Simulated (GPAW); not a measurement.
## Work function of a 9-layer slab of Cu(110) at several levels

How far do functional and basis move the work function of a 9-layer slab of Cu(110)?

Method: GPAW, PAW setups; slab in vacuum, relaxation, in the first sound run; inputs show where later runs differ, in GPAW 26.7.0.

This is a report of a sequence of runs, with most program output left out.

**1. The structure**

The cell holds 9 atoms: 9 Cu. Cell: a = 3.610 Å, b = 2.553 Å, c = 26.211 Å, α = 90.0°, β = 90.0°, γ = 90.0°. Vacuum lies along c.

Structure file:

```cif
data_structure
_symmetry_space_group_name_H-M 'P 1'
_symmetry_Int_Tables_number 1
_cell_length_a 3.6100
_cell_length_b 2.5527
_cell_length_c 26.2106
_cell_angle_alpha 90.000
_cell_angle_beta 90.000
_cell_angle_gamma 90.000
_cell_volume 241.53
loop_
_atom_site_label
_atom_site_type_symbol
_atom_site_fract_x
_atom_site_fract_y
_atom_site_fract_z
_atom_site_occupancy
Cu1 Cu 0.00000 0.00000 0.30522 1
Cu2 Cu 0.50000 0.50000 0.35391 1
Cu3 Cu 0.00000 0.00000 0.40261 1
Cu4 Cu 0.50000 0.50000 0.45130 1
Cu5 Cu 0.00000 0.00000 0.50000 1
Cu6 Cu 0.50000 0.50000 0.54870 1
Cu7 Cu 0.00000 0.00000 0.59739 1
Cu8 Cu 0.50000 0.50000 0.64609 1
Cu9 Cu 0.00000 0.00000 0.69478 1
```

**2. Relaxing the atoms**

Forces are removed first; all later runs use this geometry. The lowest 4 atoms are held at bulk positions and keep their forces.

The input, run.py:

```python
import json
import numpy as np
from ase import Atoms
from ase.constraints import FixAtoms
from ase.optimize import BFGS
from gpaw import GPAW, PW

slab = Atoms(
    ['Cu', 'Cu', 'Cu', 'Cu', 'Cu', 'Cu', 'Cu', 'Cu', 'Cu'],
    positions=[
        [0.00000, 0.00000, 8.00000],
        [1.80500, 1.27633, 9.27633],
        [0.00000, 0.00000, 10.55266],
        [1.80500, 1.27633, 11.82898],
        [0.00000, 0.00000, 13.10531],
        [1.80500, 1.27633, 14.38164],
        [0.00000, 0.00000, 15.65797],
        [1.80500, 1.27633, 16.93429],
        [0.00000, 0.00000, 18.21062]],
    cell=[[3.61, 0.0, 0.0], [0.0, 2.55266, 0.0], [0.0, 0.0, 26.21062]],
    pbc=[True, True, False])

slab.calc = GPAW(mode=PW(400), xc='PBE', kpts={'size': (9, 12, 1), 'gamma': True},
                 occupations={'name': 'fermi-dirac', 'width': 0.1}, nbands='160%',
                 convergence={'density': 1e-05}, maxiter=200,
                 poissonsolver={'dipolelayer': 'xy'},
                 symmetry={'tolerance': 1e-3, 'extra_ids': [1, 1, 1, 1, 0, 0, 0, 0, 0]}, txt='slab.txt')
result = {}
slab.set_constraint(FixAtoms([0, 1, 2, 3]))
path = []
opt = BFGS(slab, maxstep=0.2)
opt.attach(lambda: path.append((slab.get_potential_energy(), slab.positions.tolist(), slab.get_forces().tolist())))
result['relaxed'] = bool(opt.run(fmax=0.03, steps=40))
result['path'] = path
energy = slab.get_potential_energy()
fermi = slab.calc.get_fermi_level()
v = slab.calc.get_electrostatic_potential().mean((0, 1)) - fermi
n = slab.calc.get_pseudo_density().mean((0, 1))
L = slab.cell[2, 2]
z = np.arange(len(v)) * L / len(v)
low, high = slab.positions[:, 2].min(), slab.positions[:, 2].max()
below, above = np.interp([low - 5.8, high + 5.8], z, v)
slopes = [np.interp(x, z, np.gradient(v, z)) for x in (low - 5.8, high + 5.8)]
eps = np.array([[slab.calc.get_eigenvalues(k, s) for k in range(len(slab.calc.get_ibz_k_points()))]
                for s in range(slab.calc.get_number_of_spins())]) - fermi
top, bottom = eps[eps < 0].max(), eps[eps > 0].min()
dipole = slab.get_dipole_moment()[2]
print(f'energy {energy:.4f} eV, Fermi level {fermi:.4f} eV, dipole {dipole:.5f} e A')
print(f'potential 5.8 A off the faces, from the Fermi level: lower {below:.4f} eV, upper {above:.4f} eV')
print(f'slope of the potential there: lower {slopes[0]:.5f}, upper {slopes[1]:.5f} eV/A')
print(f'nearest levels on the mesh: {top:.4f} and {bottom:.4f} eV')
print('magnetic moment', round(slab.get_magnetic_moment(), 3))
result.update(energy=energy, fermi=fermi, dipole=dipole, below=below, above=above, slopes=slopes, edges=[top, bottom],
              z=z.tolist(), v=v.tolist(), n=n.tolist(), positions=slab.positions.tolist(),
              forces=slab.get_forces(apply_constraint=False).tolist(), moments=slab.get_magnetic_moments().tolist())
json.dump(result, open('result.json', 'w'))
```

Started as:

```
$ OMP_NUM_THREADS=1 OPENBLAS_NUM_THREADS=1 python run.py
```

Run time: 57 min. Hardware: 1 thread of Arm Neoverse V2, shared host; peak memory 0.43 GiB.

Step by step:

| step | energy less that of the first step (eV) | largest force (eV/Å) |
| --- | --- | --- |
| 1 | 0.0000 | 0.4046 |
| 2 | -0.0032 | 0.3661 |
| 3 | -0.0171 | 0.0868 |
| 4 | -0.0173 | 0.0762 |
| 5 | -0.0178 | 0.0314 |
| 6 | -0.0179 | 0.0435 |
| 7 | -0.0179 | 0.0438 |
| 8 | -0.0181 | 0.0418 |
| 9 | -0.0183 | 0.0563 |
| 10 | -0.0184 | 0.0538 |
| 11 | -0.0185 | 0.0380 |
| 12 | -0.0186 | 0.0260 |

The atoms that moved most (Å):

| atom | dx | dy | dz | length |
| --- | --- | --- | --- | --- |
| Cu8 | 0.000 | 0.000 | 0.093 | 0.093 |
| Cu7 | 0.000 | 0.000 | 0.036 | 0.036 |
| Cu6 | 0.000 | 0.000 | 0.034 | 0.034 |
| Cu5 | 0.000 | 0.000 | 0.023 | 0.023 |
| Cu9 | 0.000 | 0.000 | -0.006 | 0.006 |

The relaxed structure:

```
Cu
1.0
     3.61000    0.00000    0.00000
     0.00000    2.55266    0.00000
     0.00000    0.00000   26.21062
Cu
9
Direct
  0.00000 0.00000 0.30522
  0.50000 0.50000 0.35391
  0.00000 0.00000 0.40261
  0.50000 0.50000 0.45130
  0.00000 0.00000 0.50087
  0.50000 0.50000 0.54999
  0.00000 0.00000 0.59877
  0.50000 0.50000 0.64962
  0.00000 0.00000 0.69455
```

Numbers from this step:

```yaml
dipole_along_the_normal: -0.001045 e·Å
levels_nearest_the_fermi_level_on_the_mesh: -0.01267, 0.002126 eV from the Fermi level
upper_work_function: 4.324 eV
lower_work_function: 4.300 eV
```

The electrostatic potential energy of an electron (without an applied field's), less the Fermi level, planar mean oscillates, so the rows of the table below give means over windows of 1.26 Å about each position, cut where the curve ends. Its maxima inside the range that stand out by 2 % of the span (Å: eV): 8.6: -5.05, 10.0: -5.31, 11.2: -5.23, 12.5: -4.91, 13.7: -5.10, 15.1: -5.23, 16.4: -4.54, 17.6: -6.38. Its minima: 8.1: -10.4, 9.3: -11.0, 10.6: -11.1, 11.8: -11.1, 13.1: -11.0, 14.5: -11.0, 15.7: -11.0, 17.1: -11.1, 18.1: -10.7.

The electrostatic potential energy of an electron (without an applied field's), less the Fermi level, planar mean by z; means over each step:

| z (Å) | electrostatic potential energy of an electron (without an applied field's), less the Fermi level, planar mean (eV) |
| --- | --- |
| 0.63 | 4.30 |
| 1.89 | 4.30 |
| 3.15 | 4.30 |
| 4.41 | 4.29 |
| 5.67 | 4.20 |
| 6.93 | 1.81 |
| 8.19 | -7.42 |
| 9.45 | -8.10 |
| 10.71 | -8.13 |
| 11.97 | -8.01 |
| 13.23 | -8.01 |
| 14.49 | -8.08 |
| 15.75 | -7.93 |
| 17.01 | -8.26 |
| 18.27 | -7.04 |
| 19.53 | 3.03 |
| 20.79 | 4.27 |
| 22.05 | 4.32 |
| 23.31 | 4.32 |
| 24.57 | 4.32 |
| 25.83 | 4.32 |

The pseudo valence density, planar mean oscillates, so the rows of the table below give means over windows of 1.26 Å about each position, cut where the curve ends. Its maxima inside the range that stand out by 2 % of the span (Å: e/Å³): 8.0: 1.52, 9.2: 1.54, 10.5: 1.52, 11.7: 1.49, 13.2: 1.49, 14.5: 1.54, 15.7: 1.55, 17.0: 1.55, 18.2: 1.52. Its minima: 8.6: 0.463, 9.9: 0.469, 11.1: 0.479, 12.6: 0.475, 13.8: 0.465, 15.1: 0.462, 16.4: 0.421, 17.6: 0.537.

The pseudo valence density, planar mean by z; means over each step:

z (Å), pseudo valence density, planar mean (e/Å³) and a bar:
```
     4.41       0.00 
     5.67       0.00 
     6.93       0.12 ####
     8.19       0.91 #############################
     9.45       0.94 ##############################
    10.71       0.94 ##############################
    11.97       0.93 #############################
    13.23       0.93 #############################
    14.49       0.94 ##############################
    15.75       0.93 #############################
    17.01       0.95 ##############################
    18.27       0.88 ############################
    19.53       0.05 ##
    20.79       0.00 
    22.05       0.00
```

The relaxation lowered the energy of the cell by 0.0186 eV (energies extrapolated to zero smearing; the optimiser's log prints free energies). The largest force left on a free atom is 0.026 eV/Å.

**3. Plane waves, PBE**

The work function is the vacuum plateau of the electrostatic potential less the Fermi level; a dipole layer lets the two faces have plateaus of their own.

This step: GPAW, PAW setups; slab in vacuum (GPAW 26.7.0).

run.py: that of step 2 with these lines changed.

```diff
@@ -3,4 +3,2 @@
 from ase import Atoms
-from ase.constraints import FixAtoms
-from ase.optimize import BFGS
 from gpaw import GPAW, PW
@@ -14,7 +12,7 @@
         [1.80500, 1.27633, 11.82898],
-        [0.00000, 0.00000, 13.10531],
-        [1.80500, 1.27633, 14.38164],
-        [0.00000, 0.00000, 15.65797],
-        [1.80500, 1.27633, 16.93429],
-        [0.00000, 0.00000, 18.21062]],
+        [0.00000, 0.00000, 13.12820],
+        [1.80500, 1.27633, 14.41571],
+        [-0.00000, -0.00000, 15.69422],
+        [1.80500, 1.27633, 17.02683],
+        [-0.00000, -0.00000, 18.20456]],
     cell=[[3.61, 0.0, 0.0], [0.0, 2.55266, 0.0], [0.0, 0.0, 26.21062]],
@@ -26,10 +24,4 @@
                  poissonsolver={'dipolelayer': 'xy'},
-                 symmetry={'tolerance': 1e-3, 'extra_ids': [1, 1, 1, 1, 0, 0, 0, 0, 0]}, txt='slab.txt')
+                 symmetry={'tolerance': 1e-3}, txt='slab.txt')
 result = {}
-slab.set_constraint(FixAtoms([0, 1, 2, 3]))
-path = []
-opt = BFGS(slab, maxstep=0.2)
-opt.attach(lambda: path.append((slab.get_potential_energy(), slab.positions.tolist(), slab.get_forces().tolist())))
-result['relaxed'] = bool(opt.run(fmax=0.03, steps=40))
-result['path'] = path
 energy = slab.get_potential_energy()
```

Elapsed: 10 min, on 1 thread; peak memory 0.42 GiB.

This step gave:

* dipole along the normal: -0.001275 e·Å
* levels nearest the Fermi level on the mesh: -0.01261, 0.002114 eV from the Fermi level

The electrostatic potential energy of an electron (without an applied field's), less the Fermi level, planar mean oscillates, so the rows of the table below give means over windows of 1.26 Å about each position, cut where the curve ends. Its maxima inside the range that stand out by 2 % of the span (Å: eV): 8.6: -5.05, 10.0: -5.31, 11.2: -5.23, 12.5: -4.91, 13.7: -5.10, 15.1: -5.23, 16.4: -4.54, 17.6: -6.38. Its minima: 8.1: -10.4, 9.3: -11.0, 10.6: -11.1, 11.8: -11.1, 13.1: -11.0, 14.5: -11.0, 15.7: -11.0, 17.1: -11.1, 18.1: -10.7.

The electrostatic potential energy of an electron (without an applied field's), less the Fermi level, planar mean by z; means over each step:

| z (Å) | electrostatic potential energy of an electron (without an applied field's), less the Fermi level, planar mean (eV) |
| --- | --- |
| 0.63 | 4.30 |
| 1.89 | 4.30 |
| 3.15 | 4.30 |
| 4.41 | 4.30 |
| 5.67 | 4.20 |
| 6.93 | 1.81 |
| 8.19 | -7.42 |
| 9.45 | -8.10 |
| 10.71 | -8.13 |
| 11.97 | -8.01 |
| 13.23 | -8.01 |
| 14.49 | -8.08 |
| 15.75 | -7.93 |
| 17.01 | -8.26 |
| 18.27 | -7.04 |
| 19.53 | 3.03 |
| 20.79 | 4.27 |
| 22.05 | 4.32 |
| 23.31 | 4.32 |
| 24.57 | 4.32 |
| 25.83 | 4.32 |

The pseudo valence density, planar mean oscillates, so the rows of the table below give means over windows of 1.26 Å about each position, cut where the curve ends. Its maxima inside the range that stand out by 2 % of the span (Å: e/Å³): 8.0: 1.52, 9.2: 1.54, 10.5: 1.52, 11.7: 1.49, 13.2: 1.49, 14.5: 1.54, 15.7: 1.55, 17.0: 1.55, 18.2: 1.52. Its minima: 8.6: 0.463, 9.9: 0.469, 11.1: 0.479, 12.6: 0.475, 13.8: 0.465, 15.1: 0.462, 16.4: 0.421, 17.6: 0.537.

The pseudo valence density, planar mean by z; means over each step:

| z (Å) | pseudo valence density, planar mean (e/Å³) |
| --- | --- |
| 4.41 | 1.5e-4 |
| 5.67 | 0.00361 |
| 6.93 | 0.116 |
| 8.19 | 0.906 |
| 9.45 | 0.938 |
| 10.71 | 0.940 |
| 11.97 | 0.933 |
| 13.23 | 0.935 |
| 14.49 | 0.938 |
| 15.75 | 0.929 |
| 17.01 | 0.951 |
| 18.27 | 0.881 |
| 19.53 | 0.0528 |
| 20.79 | 0.00191 |
| 22.05 | 8.2e-5 |

Force by atom:

| atom | x (eV/Å) | y (eV/Å) | z (eV/Å) | size |
| --- | --- | --- | --- | --- |
| Cu1 | 0.000 | 0.000 | 0.267 | 0.267 |
| Cu2 | 0.000 | 0.000 | -0.402 | 0.402 |
| Cu3 | 0.000 | 0.000 | 0.037 | 0.037 |
| Cu4 | 0.000 | 0.000 | 0.113 | 0.113 |
| Cu5 | 0.000 | 0.000 | -0.027 | 0.027 |
| Cu6 | 0.000 | 0.000 | -0.004 | 0.004 |
| Cu7 | 0.000 | 0.000 | -0.026 | 0.026 |
| Cu8 | 0.000 | 0.000 | 0.019 | 0.019 |
| Cu9 | 0.000 | 0.000 | 0.022 | 0.022 |

The potential is flat to 1.6e-4 eV/Å where it is read, so the vacuum is wide enough.

**4. OptPBE vdW: xc = "optPBE-vdW"**

The same geometry under optPBE-vdW, to see how far the functional moves the levels against the vacuum (the van der Waals functionals take revPBE setups).

run.py: that of step 3 with these lines changed.

```diff
@@ -20,3 +20,3 @@
 
-slab.calc = GPAW(mode=PW(400), xc='PBE', kpts={'size': (9, 12, 1), 'gamma': True},
+slab.calc = GPAW(mode=PW(400), xc='optPBE-vdW', kpts={'size': (9, 12, 1), 'gamma': True},
                  occupations={'name': 'fermi-dirac', 'width': 0.1}, nbands='160%',
```

It took 12 min on 1 thread; peak memory 0.56 GiB.

This step gave:

```yaml
dipole_along_the_normal: -0.001185 e·Å
levels_nearest_the_fermi_level_on_the_mesh: -0.003682, 0.008201 eV from the Fermi level
upper_work_function: 4.492 eV
lower_work_function: 4.470 eV
```

The electrostatic potential energy of an electron (without an applied field's), less the Fermi level, planar mean oscillates, so the rows of the table below give means over windows of 1.26 Å about each position, cut where the curve ends. Its maxima inside the range that stand out by 2 % of the span (Å: eV): 8.6: -5.10, 10.0: -5.37, 11.2: -5.28, 12.5: -4.96, 13.7: -5.15, 15.1: -5.28, 16.4: -4.61, 17.6: -6.42. Its minima: 8.1: -10.4, 9.3: -11.1, 10.6: -11.1, 11.8: -11.1, 13.1: -11.1, 14.5: -11.0, 15.7: -11.0, 17.1: -11.2, 18.1: -10.7.

The electrostatic potential energy of an electron (without an applied field's), less the Fermi level, planar mean by z; means over each step:

z (Å), electrostatic potential energy of an electron (without an applied field's), less the Fermi level, planar mean (eV) and a bar from the least value:
```
     0.63        4.5 ##############################
     1.89        4.5 ##############################
     3.15        4.5 ##############################
     4.41        4.5 ##############################
     5.67        4.3 ##############################
     6.93        1.9 ########################
     8.19       -7.4 ##
     9.45       -8.2 
    10.71       -8.2 
    11.97       -8.0 #
    13.23       -8.0 #
    14.49       -8.1 
    15.75       -8.0 #
    17.01       -8.3 
    18.27       -7.0 ###
    19.53        3.1 ###########################
    20.79        4.4 ##############################
    22.05        4.5 ##############################
    23.31        4.5 ##############################
    24.57        4.5 ##############################
    25.83        4.5 ##############################
```

The pseudo valence density, planar mean oscillates, so the rows of the table below give means over windows of 1.26 Å about each position, cut where the curve ends. Its maxima inside the range that stand out by 2 % of the span (Å: e/Å³): 8.0: 1.52, 9.2: 1.54, 10.5: 1.52, 11.7: 1.49, 13.2: 1.50, 14.5: 1.54, 15.7: 1.55, 17.0: 1.55, 18.2: 1.52. Its minima: 8.6: 0.461, 9.9: 0.467, 11.1: 0.477, 12.6: 0.473, 13.8: 0.463, 15.1: 0.461, 16.4: 0.420, 17.6: 0.535.

The pseudo valence density, planar mean by z; means over each step:

| z (Å) | pseudo valence density, planar mean (e/Å³) |
| --- | --- |
| 3.15 | 1.2e-5 |
| 4.41 | 2.1e-4 |
| 5.67 | 0.00390 |
| 6.93 | 0.116 |
| 8.19 | 0.906 |
| 9.45 | 0.938 |
| 10.71 | 0.940 |
| 11.97 | 0.933 |
| 13.23 | 0.935 |
| 14.49 | 0.938 |
| 15.75 | 0.929 |
| 17.01 | 0.950 |
| 18.27 | 0.881 |
| 19.53 | 0.0527 |
| 20.79 | 0.00214 |
| 22.05 | 1.2e-4 |

Force by atom:

| atom | x (eV/Å) | y (eV/Å) | z (eV/Å) | size |
| --- | --- | --- | --- | --- |
| Cu1 | 0.000 | 0.000 | -0.084 | 0.084 |
| Cu2 | 0.000 | 0.000 | -0.461 | 0.461 |
| Cu3 | 0.000 | 0.000 | 0.050 | 0.050 |
| Cu4 | 0.000 | 0.000 | 0.124 | 0.124 |
| Cu5 | 0.000 | 0.000 | -0.029 | 0.029 |
| Cu6 | 0.000 | 0.000 | 0.002 | 0.002 |
| Cu7 | 0.000 | 0.000 | -0.039 | 0.039 |
| Cu8 | 0.000 | 0.000 | 0.055 | 0.055 |
| Cu9 | 0.000 | 0.000 | 0.390 | 0.390 |

The upper face's work function is 4.492 eV, against 4.324 eV in the first plane-wave PBE run at this geometry.

**5. Self-consistent run**

The same geometry under vdW-DF2, to see how far the functional moves the levels against the vacuum (the van der Waals functionals take revPBE setups).

run.py: that of step 4 with these lines changed.

```diff
@@ -20,3 +20,3 @@
 
-slab.calc = GPAW(mode=PW(400), xc='optPBE-vdW', kpts={'size': (9, 12, 1), 'gamma': True},
+slab.calc = GPAW(mode=PW(400), xc='vdW-DF2', kpts={'size': (9, 12, 1), 'gamma': True},
                  occupations={'name': 'fermi-dirac', 'width': 0.1}, nbands='160%',
```

The job ended after 37 min (1 thread; peak memory 0.56 GiB).

The run stopped without converging, so none of its numbers is a property of the system.

**6. Self-consistent run: xc = "revPBE"**

The same geometry under revPBE, to see how far the functional moves the levels against the vacuum.

run.py: that of step 5 with these lines changed.

```diff
@@ -20,3 +20,3 @@
 
-slab.calc = GPAW(mode=PW(400), xc='vdW-DF2', kpts={'size': (9, 12, 1), 'gamma': True},
+slab.calc = GPAW(mode=PW(400), xc='revPBE', kpts={'size': (9, 12, 1), 'gamma': True},
                  occupations={'name': 'fermi-dirac', 'width': 0.1}, nbands='160%',
```

The job ended after 8 min (1 thread; peak memory 0.42 GiB).

This step gave:

```yaml
dipole_along_the_normal: -0.001325 e·Å
levels_nearest_the_fermi_level_on_the_mesh: -0.01601, 5.50e-4 eV from the Fermi level
upper_work_function: 4.166 eV
lower_work_function: 4.141 eV
```

The electrostatic potential energy of an electron (without an applied field's), less the Fermi level, planar mean oscillates, so the rows of the table below give means over windows of 1.26 Å about each position, cut where the curve ends. Its maxima inside the range that stand out by 2 % of the span (Å: eV): 8.6: -5.16, 10.0: -5.42, 11.2: -5.34, 12.5: -5.02, 13.7: -5.21, 15.1: -5.34, 16.4: -4.66, 17.6: -6.49. Its minima: 8.1: -10.5, 9.3: -11.1, 10.6: -11.2, 11.8: -11.2, 13.1: -11.1, 14.5: -11.1, 15.7: -11.1, 17.1: -11.2, 18.1: -10.8.

The electrostatic potential energy of an electron (without an applied field's), less the Fermi level, planar mean by z; means over each step:

| z (Å) | electrostatic potential energy of an electron (without an applied field's), less the Fermi level, planar mean (eV) |
| --- | --- |
| 0.63 | 4.14 |
| 1.89 | 4.14 |
| 3.15 | 4.14 |
| 4.41 | 4.14 |
| 5.67 | 4.04 |
| 6.93 | 1.67 |
| 8.19 | -7.53 |
| 9.45 | -8.21 |
| 10.71 | -8.23 |
| 11.97 | -8.11 |
| 13.23 | -8.11 |
| 14.49 | -8.18 |
| 15.75 | -8.04 |
| 17.01 | -8.37 |
| 18.27 | -7.15 |
| 19.53 | 2.88 |
| 20.79 | 4.11 |
| 22.05 | 4.16 |
| 23.31 | 4.17 |
| 24.57 | 4.17 |
| 25.83 | 4.16 |

The upper face's work function is 4.166 eV, against 4.324 eV in the first plane-wave PBE run at this geometry.

**7. Self-consistent run: xc = "LDA"**

The same geometry under LDA, to see how far the functional moves the levels against the vacuum.

run.py: that of step 6 with these lines changed.

```diff
@@ -20,3 +20,3 @@
 
-slab.calc = GPAW(mode=PW(400), xc='revPBE', kpts={'size': (9, 12, 1), 'gamma': True},
+slab.calc = GPAW(mode=PW(400), xc='LDA', kpts={'size': (9, 12, 1), 'gamma': True},
                  occupations={'name': 'fermi-dirac', 'width': 0.1}, nbands='160%',
```

The job ended after 12 min (1 thread; peak memory 0.42 GiB).

Numbers from this step:

```
dipole along the normal                    : -0.001278 e·Å
levels nearest the Fermi level on the mesh : -0.001314, 0.003981 eV from the Fermi level
upper work function                        : 4.681 eV
lower work function                        : 4.657 eV
```

The electrostatic potential energy of an electron (without an applied field's), less the Fermi level, planar mean oscillates, so the rows of the table below give means over windows of 1.26 Å about each position, cut where the curve ends. Its maxima inside the range that stand out by 2 % of the span (Å: eV): 8.6: -4.59, 10.0: -4.84, 11.2: -4.76, 12.5: -4.44, 13.7: -4.63, 15.1: -4.76, 16.4: -4.08, 17.6: -5.92. Its minima: 8.1: -9.99, 9.3: -10.6, 10.6: -10.7, 11.8: -10.7, 13.1: -10.6, 14.5: -10.6, 15.7: -10.6, 17.1: -10.7, 18.1: -10.3.

The electrostatic potential energy of an electron (without an applied field's), less the Fermi level, planar mean by z; means over each step:

| z (Å) | electrostatic potential energy of an electron (without an applied field's), less the Fermi level, planar mean (eV) |
| --- | --- |
| 0.63 | 4.66 |
| 1.89 | 4.66 |
| 3.15 | 4.66 |
| 4.41 | 4.65 |
| 5.67 | 4.56 |
| 6.93 | 2.20 |
| 8.19 | -7.00 |
| 9.45 | -7.65 |
| 10.71 | -7.68 |
| 11.97 | -7.56 |
| 13.23 | -7.56 |
| 14.49 | -7.63 |
| 15.75 | -7.49 |
| 17.01 | -7.82 |
| 18.27 | -6.63 |
| 19.53 | 3.41 |
| 20.79 | 4.63 |
| 22.05 | 4.68 |
| 23.31 | 4.68 |
| 24.57 | 4.68 |
| 25.83 | 4.68 |

The upper face's work function is 4.681 eV, against 4.324 eV in the first plane-wave PBE run at this geometry.

(Part 1 of 2 ends here.)

[Logs are printed without paths, hosts, clocks, repeated set-up lines and the standing remarks that a program may print on its own settings, such as how far it seeks lower states.]

[Hosts, paths, dates, database ids (printed as entryN), source tags and the programs' standing remarks are cut or masked in the printed files.]
